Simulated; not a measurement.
System: Li(111).

The cell holds 11 atoms: 11 Li. Its edges and angles: a = 4.936 Å, b = 4.936 Å, c = 28.075 Å, α = 90.0°, β = 90.0°, γ = 60.0°. Vacuum lies along c.

```
Li
1.0
     4.93561    0.00000    0.00000
     2.46780    4.27436    0.00000
     0.00000    0.00000   28.07476
Li
11
Cartesian
  4.9356 2.8496 9.0000
  0.0000 0.0000 10.0075
  2.4678 1.4248 11.0150
  4.9356 2.8496 12.0224
  0.0000 0.0000 13.0299
  2.4678 1.4248 14.0374
  4.9356 2.8496 15.0449
  0.0000 0.0000 16.0523
  2.4678 1.4248 17.0598
  4.9356 2.8496 18.0673
  0.0000 0.0000 19.0748
```

Level of theory: plane-wave DFT, PBE, built-in PAW. Run with metal Li, face 111, setting cutoff 200 eV.

Running mean over 1.007 Å of the planar mean; the ramp of the sawtooth is left out.

Q: What does the calculation give for the electron's electrostatic potential energy less the Fermi level against z?

In the vacuum the potential turns flat, and its height over the Fermi level, 2.90 eV, is the work function of the face beside that plateau.

Electron's electrostatic potential energy less the Fermi level against z:

z (Å), electron's electrostatic potential energy less the Fermi level (eV) and a bar from the least value:
```
     3.12       2.90 ##############################
     3.74       2.90 ##############################
     4.37       2.90 ##############################
     4.99       2.89 ##############################
     5.41       2.89 ##############################
     6.03       2.86 ##############################
     6.65       2.79 #############################
     7.28       2.59 ############################
     7.90       2.02 #######################
     8.53       0.55 ###########
     8.94      -0.41 ###
     9.57      -0.82 
    10.19      -0.74 #
    10.81      -0.66 #
    11.44      -0.63 ##
    12.06      -0.61 ##
    12.48      -0.60 ##
    13.10      -0.60 ##
    13.73      -0.62 ##
    14.35      -0.62 ##
    14.97      -0.60 ##
    15.60      -0.60 ##
    16.01      -0.61 ##
    16.64      -0.63 ##
    17.26      -0.66 #
    17.88      -0.74 #
    18.51      -0.82 
    19.13      -0.41 ###
    19.55       0.55 ###########
    20.17       2.02 #######################
    20.80       2.59 ############################
    21.42       2.79 #############################
    22.04       2.86 ##############################
    22.67       2.89 ##############################
    23.08       2.89 ##############################
    23.71       2.90 ##############################
    24.33       2.90 ##############################
    24.96       2.90 ##############################
```

Wall times in the study that this comes from, which may hold more runs than are used here (SCF, PBE, Li, 11 atoms), all on 2 threads of Arm Neoverse N1, shared host:

| k-mesh | cutoff | runs | wall time |
| --- | --- | --- | --- |
| 10×10×1 | 200 eV | 1 | 13 s |
| 10×10×1 | 300 eV | 1 | 21 s |
| 10×10×1 | 420 eV | 5 | 31 to 39 s each |
| 10×10×1 | 600 eV | 1 | 61 s |
| 2×2×1 | 420 eV | 1 | 6.9 s |
| 3×3×1 | 420 eV | 1 | 11 s |
| 7×7×1 | 420 eV | 1 | 22 s |
| 15×15×1 | 420 eV | 1 | 65 s |

[Logs are printed without paths, hosts, clocks, repeated set-up lines and the standing remarks that a program may print on its own settings, such as how far it seeks lower states.]

[Hosts, paths, dates, database ids (printed as entryN), source tags and the programs' standing remarks are cut or masked in the printed files.]

[Maps of the electrostatic potential energy from the program leave out the sawtooth potential of an applied field or a dipole correction, so their vacuum need not be flat; planar profiles and work functions include it.]
